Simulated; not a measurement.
# How fast states decay through BaAg2SeO, part 2 of 3

Wanted: the relaxed cell of BaAg2SeO, its band edges and its decay constants. It is built by putting Se for part of the O in the BaAg2O2 structure of space group I4_1/amd, with the volume rescaled by atomic radii. The parent structure comes from the Materials Project.

PBEsol DFT, plane waves, PAW files (the session's first sound run).

So far. Step 2 (Cell and atoms at rest): The largest force component on a free atom ends at 0.015 eV/Å.

The structure was built from a prototype and need not be the compound's stable phase.

**3. Band edges**

The energy window and the wavevectors of the next steps follow from the band edges, so these are searched first, off the mesh as well.

File input.yaml:

```yaml
crystal:
  lattice:
    - [-3.166678421, 2.7280626149, 6.2499356161]
    - [3.166678421, -2.7280626149, 6.2499356161]
    - [3.166678421, 2.7280626149, -6.2499356161]
  atoms:
    - { symbol: Ba, position: [0.5293457979, 0.5293457979, 0.0] }
    - { symbol: Ba, position: [0.2206542021, 0.7206542021, 0.5] }
    - { symbol: Ag, position: [0.375, 0.125, 0.25] }
    - { symbol: Ag, position: [0.875, 0.125, 0.25] }
    - { symbol: Ag, position: [0.875, 0.625, 0.75] }
    - { symbol: Ag, position: [0.875, 0.125, 0.75] }
    - { symbol: O, position: [0.0008975021, 0.5008975021, 0.5] }
    - { symbol: Se, position: [0.2855473394, 0.2855473394, 0.0] }
    - { symbol: O, position: [0.7491024979, 0.7491024979, 0.0] }
    - { symbol: Se, position: [0.4644526606, 0.9644526606, 0.5] }
kpoints:
  mp_grid: { grid: [6, 6, 6] }
  band_path: { path: [VBM, CBM], npoints: 30 }
scf:
  occupations: { method: fixed }
hamiltonian:
  xc: pbesol
output:
  eigenvalues: true
  write_potential: true
  write_density: true
  volumetric_format: npy
```

On the command line:

```sh
$ dft run input.yaml --threads 2 --pin off --max-ram 4096MiB --backend cpu --events-out ev --progress --plain --runs-dir out
```

Numbers of over 12 decimals in the logs are rounded to 6 here.

Output:

```text
[...]
Crystal: 10 atoms, lattice volume = 215.970 Å³
Basis set: ecut = 420 eV, 4227 PW (Γ)
Bands: 84, of which v1, the nominal top of the filled ones, is band 70 counted from 1 (69 counted from 0)
Symmetry: 8 space group operations
[...]
k-points: 46 of 216
[...]
SCF iter   1: F=—  HF=-53788.281300 eV  |F-HF|=—  |Δ(HF+E_count)|=         —  Δρ=9.37e-3  dr2=1.85e-1  ethr=1.77e-3  ⟨swp⟩=4.2  Hψ=12574  notcnv=0  defer=471
[...]
SCF iter   8: F=-53788.238016 eV  HF=-53788.238016 eV  |F-HF|=3.57e-8  |Δ(HF+E_count)|=   8.08e-8  Δρ=6.42e-6  dr2=8.83e-8  ethr=7.14e-11  ⟨swp⟩=12.7  Hψ=20315  notcnv=0
SCF 1 converged in 8 iterations: F = -53788.238016 eV  dr2 = 8.83e-8
[...]
NSCF: frozen V_eff on 46 k-points
[...]
SCF converged after 8 iterations
Free energy (F): -53788.238016 eV
[...]
Internal energy: -53788.238016 eV  (E = F + TS)
E sigma→0 (E₀):  -53788.238016 eV
Fermi energy:    10.324062 eV
[...]
--- Band table (eV; the first three rows and the last of 46) ---
  k-point 0: bands = [... 66 lower, 9.2923, 9.9323, 10.3003, 10.3241, 11.6944, 11.9111, 12.2182, 12.8267, ... 10 higher]
  k-point 1: bands = [... 66 lower, 9.3521, 9.6842, 9.7315, 10.1932, 12.0093, 12.5762, 12.9199, 12.9284, ... 10 higher]
  k-point 2: bands = [... 66 lower, 8.9206, 9.1953, 10.0438, 10.0464, 12.8112, 12.9120, 13.0721, 13.3861, ... 10 higher]
  k-point 45: bands = [... 66 lower, 9.6541, 9.7452, 10.0771, 10.0780, 11.7048, 12.0993, 12.7829, 12.9795, ... 10 higher]
```

It took 83 s on 2 threads of Arm Neoverse V2, shared host; peak memory 0.93 GiB.

Numbers from this step:

| Quantity | Value |
| --- | --- |
| Fermi energy | 10.32 eV |
| gap on the k-mesh | 1.370 eV |
| gap on path | 1.370 eV, by band count; negative where bands overlap |
| direct gap on path | 1.370 eV |
| edge places on path | 0, 0 1/A along the path |

Levels at VBM (eV): -6.22, -5.30, -5.30, -5.09, -4.62, -4.34, -4.16, -4.06, -3.98, -3.62, -3.49, -3.44, -3.39, -3.31, -2.97, -2.95, -2.94, -2.73, -2.65, -2.60, -2.38, -2.31, -2.21, -2.19, -1.90, -1.39, -1.27, -1.21, -1.03, -0.39, -0.02, 0.00, 1.37, 1.59, 1.89, 2.50, 3.60, 4.49, 5.00, 5.16.

The searched edges give 1.37 eV, as on the mesh.

**4. Decaying states in the gap**

This step: PBEsol DFT, plane waves, PAW files; complex bands by layer matching along the plane's normal.

The same crystal is laid in a cell whose first two vectors span the (001) plane (indices of the standard conventional cell, whose axes can be ordered otherwise than in the bulk input). At fixed energy and wavevector in the plane the solver finds all kz, real and complex. A few wavevectors are listed, (0, 0) and (0.5, 0) in units of the plane's reciprocal vectors; the slowest state needn't be among them.

File input.yaml:

```yaml
crystal:
  lattice:
    - [6.333356842, 0.0, 0.0]
    - [0.0, 5.45612523, 0.0]
    - [3.166678421, 2.728062615, 6.249935616]
  atoms:
    - { symbol: Ba, position: [0.4706542021, 0.4706542021, 0.0586915958] }
    - { symbol: Ba, position: [0.2793457979, 0.7793457979, 0.4413084042] }
    - { symbol: Ag, position: [0.875, 0.125, 0.25] }
    - { symbol: Ag, position: [0.375, 0.125, 0.75] }
    - { symbol: Ag, position: [0.875, 0.125, 0.75] }
    - { symbol: Ag, position: [0.875, 0.625, 0.25] }
    - { symbol: O, position: [0.4991024979, 0.9991024979, 0.0017950042] }
    - { symbol: Se, position: [0.7144526606, 0.7144526606, 0.5710946788] }
    - { symbol: O, position: [0.2508975021, 0.2508975021, 0.4982049958] }
    - { symbol: Se, position: [0.0355473394, 0.5355473394, 0.9289053212] }
kpoints:
  mp_grid: { grid: [6, 6, 6] }
scf:
  occupations: { method: fixed }
hamiltonian:
  xc: pbesol
output:
  eigenvalues: true
  transmission:
    leads: [[0, 0]]
    kpoints: [[0.0, 0.0], [0.5, 0.0]]
    e_range: [-1.0, 2.37]
    de: 0.06
```

Output:

```text
[...]
Crystal: 10 atoms, lattice volume = 215.970 Å³
Basis set: ecut = 420 eV, 4227 PW (Γ)
Bands: 84, of which v1, the nominal top of the filled ones, is band 70 counted from 1 (69 counted from 0)
Symmetry: 8 space group operations
[...]
k-points: 46 of 216
[...]
SCF iter   1: F=—  HF=-53788.281508 eV  |F-HF|=—  |Δ(HF+E_count)|=         —  Δρ=9.39e-3  dr2=1.86e-1  ethr=1.77e-3  ⟨swp⟩=4.2  Hψ=12608  notcnv=0  defer=473
[...]
SCF iter   8: F=-53788.238005 eV  HF=-53788.238005 eV  |F-HF|=3.16e-8  |Δ(HF+E_count)|=   8.56e-8  Δρ=6.25e-6  dr2=8.34e-8  ethr=7.14e-11  ⟨swp⟩=12.7  Hψ=20438  notcnv=0
SCF 1 converged in 8 iterations: F = -53788.238005 eV  dr2 = 8.34e-8
[...]
transmission: 8 of 16 steps passed
transmission: 16 of 16 steps passed
SCF converged after 8 iterations
Free energy (F): -53788.238005 eV
[...]
Internal energy: -53788.238005 eV  (E = F + TS)
E sigma→0 (E₀):  -53788.238005 eV
Fermi energy:    10.324063 eV
[...]
--- Band table (eV; the first three rows and the last of 46) ---
  k-point 0: bands = [... 66 lower, 9.2923, 9.9323, 10.3003, 10.3241, 11.6944, 11.9111, 12.2182, 12.8267, ... 10 higher]
  k-point 1: bands = [... 66 lower, 9.4178, 9.8951, 10.2087, 10.2661, 11.9639, 12.1653, 12.3436, 12.6616, ... 10 higher]
  k-point 2: bands = [... 66 lower, 9.7982, 9.8413, 9.9320, 10.1538, 11.8284, 12.3040, 12.6820, 12.8745, ... 10 higher]
  k-point 45: bands = [... 66 lower, 9.0262, 9.0262, 10.1421, 10.1421, 12.5846, 12.5846, 13.4825, 13.4825, ... 10 higher]
--- Transmission ---
  basis      : 299 plane waves across, 8 finite elements along
  points     : 2, as listed
  energies   : 57 from -1.000000 to 2.360000 eV about the Fermi level, 0.060000 eV apart; the leads are filled to 0.685149 eV, and channels, transmission and decay are at 0.680000 eV
  crystal 0  : Se2Ag4O2Ba2, at the sites [0, 0], period 6.2499 Å: whole cells are its period
    offset         : up to 0.0000 Å between an atom of the period and one for which it stands
    channels       : 0.000000e0 a spin
    conductance    : none, the energies end too early or step too widely for 300 K: set another output.transmission.e_range or a lower de, or, where they end at an eighth of basis.ecutwfc, a higher one
    slowest decay  : 0.1688 /Å at (0.0000, 0.0000)
```

The job ended after 2 min (2 threads; peak memory 1.3 GiB; 3.4 min of CPU time).

Numbers from this step:

* level to which the leads are filled: 0.6851 eV from the Fermi level
* decay constant at the filling level, zone centre: 0.1689 Å⁻¹
* decay constant at the filling level, slowest listed point: 0.1688 Å⁻¹

K parallel (0, 0); values up to 1.5 1/Å, a degenerate pair printed once or twice; energies at which all values exceed this have no row. Im kz of the slowest decaying states against energy, zero at the highest filled level on the SCF mesh:

| energy (eV) | decay 1 (Å⁻¹) | decay 2 (Å⁻¹) | decay 3 (Å⁻¹) | decay 4 (Å⁻¹) |
| --- | --- | --- | --- | --- |
| -1.00 | 0.0782 | 0.142 | 0.168 | 0.280 |
| -0.88 | 0.0735 | 0.119 | 0.162 | 0.163 |
| -0.76 | 0.0676 | 0.167 | 0.169 | 0.182 |
| -0.58 | 0.00987 | 0.200 | 0.236 | 0.364 |
| -0.46 | 0.208 | 0.244 | 0.306 | 0.595 |
| -0.34 | 0.194 | 0.214 | 0.226 | 0.249 |
| -0.22 | 0.0939 | 0.217 | 0.252 | 0.345 |
| -0.04 | 0.152 | 0.220 | 0.255 | 0.499 |
| 0.02 | 0.0927 | 0.119 | 0.166 | 0.216 |
| 0.08 | 0.177 | 0.179 | 0.186 | 0.210 |
| 0.20 | 0.199 | 0.202 | 0.234 | 0.253 |
| 0.32 | 0.195 | 0.213 | 0.235 | 0.251 |
| 0.50 | 0.183 | 0.226 | 0.234 | 0.245 |
| 0.62 | 0.174 | 0.230 | 0.231 | 0.239 |
| 0.74 | 0.163 | 0.225 | 0.232 | 0.233 |
| 0.86 | 0.150 | 0.219 | 0.223 | 0.232 |
| 1.04 | 0.125 | 0.204 | 0.204 | 0.224 |
| 1.16 | 0.102 | 0.187 | 0.191 | 0.215 |
| 1.28 | 0.0684 | 0.160 | 0.172 | 0.201 |
| 1.40 | 0.146 | 0.183 | 0.187 | 0.317 |
| 1.58 | 0.0337 | 0.141 | 0.199 | 0.256 |
| 1.70 | 0.0809 | 0.0912 | 0.199 | 0.203 |
| 1.82 | 0.127 | 0.131 | 0.197 | 0.333 |
| 1.94 | 0.157 | 0.193 | 0.291 | 0.492 |
| 2.12 | 0.181 | 0.182 | 0.229 | 0.495 |
| 2.24 | 0.171 | 0.182 | 0.191 | 0.496 |
| 2.36 | 0.121 | 0.157 | 0.198 | 0.496 |

K parallel (0, 0). The Re kz of states that move upwards by energy, zero at the highest filled level on the SCF mesh:

| energy (eV) | channel 1 (Å⁻¹) | channel 2 (Å⁻¹) | channel 3 (Å⁻¹) |
| --- | --- | --- | --- |
| -1.00 | 0.130 | 0.410 | 0.450 |
| -0.82 | 0.201 | - | - |
| -0.70 | 0.247 | - | - |
| -0.52 | -0.402 | -0.325 | 0.319 |
| -0.34 | -0.309 | 0.409 | - |
| -0.22 | -0.437 | -0.243 | - |
| -0.04 | -0.136 | -0.0712 | - |
| 0.02 | - | - | - |
| 0.14 | - | - | - |
| 0.26 | - | - | - |
| 0.44 | - | - | - |
| 0.62 | - | - | - |
| 0.74 | - | - | - |
| 0.92 | - | - | - |
| 1.10 | - | - | - |
| 1.22 | - | - | - |
| 1.40 | -0.437 | 0.0407 | - |
| 1.58 | -0.277 | 0.117 | - |
| 1.70 | 0.130 | - | - |
| 1.88 | -0.387 | 0.176 | - |
| 2.06 | -0.298 | 0.193 | 0.215 |
| 2.18 | -0.244 | 0.241 | 0.257 |
| 2.36 | -0.155 | 0.281 | 0.336 |

K parallel (0.5, 0); values up to 1.5 1/Å, a degenerate pair printed once or twice; energies at which all values exceed this have no row. The Im kz of the slowest decaying states by energy, zero at the highest filled level on the SCF mesh:

| energy (eV) | decay 1 (Å⁻¹) | decay 2 (Å⁻¹) | decay 3 (Å⁻¹) | decay 4 (Å⁻¹) |
| --- | --- | --- | --- | --- |
| -1.00 | 0.0552 | 0.156 | 0.407 | 0.718 |
| -0.88 | 0.119 | 0.392 | 0.721 | 0.731 |
| -0.76 | 0.0964 | 0.123 | 0.374 | 0.701 |
| -0.58 | 0.129 | 0.193 | 0.229 | 0.315 |
| -0.46 | 0.214 | 0.221 | 0.301 | 0.543 |
| -0.34 | 0.229 | 0.319 | 0.357 | 0.567 |
| -0.22 | 0.240 | 0.331 | 0.351 | 0.647 |
| -0.04 | 0.251 | 0.345 | 0.372 | 0.696 |
| 0.02 | 0.253 | 0.348 | 0.380 | 0.707 |
| 0.08 | 0.255 | 0.351 | 0.387 | 0.715 |
| 0.20 | 0.258 | 0.355 | 0.401 | 0.721 |
| 0.32 | 0.259 | 0.358 | 0.413 | 0.717 |
| 0.50 | 0.259 | 0.360 | 0.432 | 0.712 |
| 0.62 | 0.258 | 0.360 | 0.444 | 0.708 |
| 0.74 | 0.255 | 0.359 | 0.456 | 0.704 |
| 0.86 | 0.252 | 0.356 | 0.470 | 0.700 |
| 1.04 | 0.244 | 0.351 | 0.496 | 0.693 |
| 1.16 | 0.238 | 0.345 | 0.522 | 0.688 |
| 1.28 | 0.231 | 0.338 | 0.563 | 0.682 |
| 1.40 | 0.223 | 0.330 | 0.625 | 0.640 |
| 1.58 | 0.207 | 0.315 | 0.513 | 0.668 |
| 1.70 | 0.194 | 0.292 | 0.312 | 0.466 |
| 1.82 | 0.179 | 0.249 | 0.322 | 0.428 |
| 1.94 | 0.161 | 0.211 | 0.321 | 0.394 |
| 2.12 | 0.128 | 0.310 | 0.347 | 0.638 |
| 2.24 | 0.0322 | 0.0493 | 0.298 | 0.315 |
| 2.36 | 0.280 | 0.281 | 0.624 | 0.671 |

At the listed wavevectors the last open channel is at -0.04 eV and the next at +1.40 eV on the grid. At +0.68 eV, the grid energy nearest the filling level (the middle of the gap on the SCF mesh), the slowest state at the listed wavevectors decays with κ = 0.169 Å⁻¹, its amplitude falling by e over 5.9 Å. Through 1 nm of this crystal that state's transmission falls by exp(−2 × 0.169 Å⁻¹ × 10 Å) = 0.034.

**5. Band edges at another level**

This step: PBE DFT, plane waves, PAW files.

The edges again with PBE, at the same atoms.

File input.yaml:

```yaml
crystal:
  lattice:
    - [-3.166678421, 2.7280626149, 6.2499356161]
    - [3.166678421, -2.7280626149, 6.2499356161]
    - [3.166678421, 2.7280626149, -6.2499356161]
  atoms:
    - { symbol: Ba, position: [0.5293457979, 0.5293457979, 0.0] }
    - { symbol: Ba, position: [0.2206542021, 0.7206542021, 0.5] }
    - { symbol: Ag, position: [0.375, 0.125, 0.25] }
    - { symbol: Ag, position: [0.875, 0.125, 0.25] }
    - { symbol: Ag, position: [0.875, 0.625, 0.75] }
    - { symbol: Ag, position: [0.875, 0.125, 0.75] }
    - { symbol: O, position: [0.0008975021, 0.5008975021, 0.5] }
    - { symbol: Se, position: [0.2855473394, 0.2855473394, 0.0] }
    - { symbol: O, position: [0.7491024979, 0.7491024979, 0.0] }
    - { symbol: Se, position: [0.4644526606, 0.9644526606, 0.5] }
kpoints:
  mp_grid: { grid: [6, 6, 6] }
  band_path: { path: [VBM, CBM], npoints: 30 }
scf:
  occupations: { method: fixed }
hamiltonian:
  xc: pbe
output:
  eigenvalues: true
```

Output:

```text
[...]
Crystal: 10 atoms, lattice volume = 215.970 Å³
Basis set: ecut = 420 eV, 4227 PW (Γ)
Bands: 84, of which v1, the nominal top of the filled ones, is band 70 counted from 1 (69 counted from 0)
Symmetry: 8 space group operations
[...]
k-points: 46 of 216
[...]
SCF iter   1: F=—  HF=-54338.379167 eV  |F-HF|=—  |Δ(HF+E_count)|=         —  Δρ=2.34e-3  dr2=1.84e-2  ethr=1.77e-3  ⟨swp⟩=4.2  Hψ=12526  notcnv=0  defer=476
[...]
SCF iter   8: F=-54338.376619 eV  HF=-54338.376619 eV  |F-HF|=2.51e-8  |Δ(HF+E_count)|=   7.82e-8  Δρ=2.24e-6  dr2=1.54e-8  ethr=7.14e-11  ⟨swp⟩=12.7  Hψ=18251  notcnv=0
SCF 1 converged in 8 iterations: F = -54338.376619 eV  dr2 = 1.54e-8
[...]
SCF converged after 8 iterations
Free energy (F): -54338.376619 eV
[...]
Internal energy: -54338.376619 eV  (E = F + TS)
E sigma→0 (E₀):  -54338.376619 eV
Fermi energy:    10.486956 eV
[...]
--- Band table (eV; the first three rows and the last of 46) ---
  k-point 0: bands = [... 66 lower, 9.4788, 10.0969, 10.4462, 10.4870, 11.9231, 12.1594, 12.4644, 13.0560, ... 10 higher]
  k-point 1: bands = [... 66 lower, 9.5242, 9.8531, 9.9056, 10.3556, 12.2396, 12.8144, 13.1430, 13.1505, ... 10 higher]
  k-point 2: bands = [... 66 lower, 9.0792, 9.3674, 10.2128, 10.2168, 13.0260, 13.1343, 13.3062, 13.6172, ... 10 higher]
  k-point 45: bands = [... 66 lower, 9.8166, 9.9113, 10.2138, 10.2494, 11.9283, 12.3291, 13.0179, 13.2013, ... 10 higher]
```

Run time: 81 s. Hardware: 2 threads; peak memory 0.93 GiB; 2.7 min of CPU time.

This step gave:

- free energy: -54338.3766 eV
- Fermi energy: 10.49 eV
- gap on the k-mesh: 1.436 eV
- gap on path: 1.436 eV, by band count; negative where bands overlap
- direct gap on path: 1.436 eV

Levels at VBM (eV): -6.21, -5.30, -5.29, -5.11, -4.62, -4.36, -4.13, -4.08, -3.96, -3.65, -3.52, -3.43, -3.38, -3.35, -2.96, -2.95, -2.89, -2.75, -2.66, -2.58, -2.39, -2.32, -2.20, -2.16, -1.87, -1.41, -1.25, -1.22, -1.01, -0.39, -0.04, 0.00, 1.44, 1.67, 1.98, 2.57, 3.66, 4.53, 5.08, 5.19.

The searched edges give 1.44 eV, as on the mesh.

For the gap on the k-mesh, step 3 gave 1.37 eV; this run, with PBE, gives 1.44 eV.

(Part 2 of 3 ends here.)

[Logs are printed without paths, hosts, clocks, repeated set-up lines and the standing remarks that a program may print on its own settings, such as how far it seeks lower states.]

[Hosts, paths, dates, database ids (printed as entryN), source tags and the programs' standing remarks are cut or masked in the printed files.]
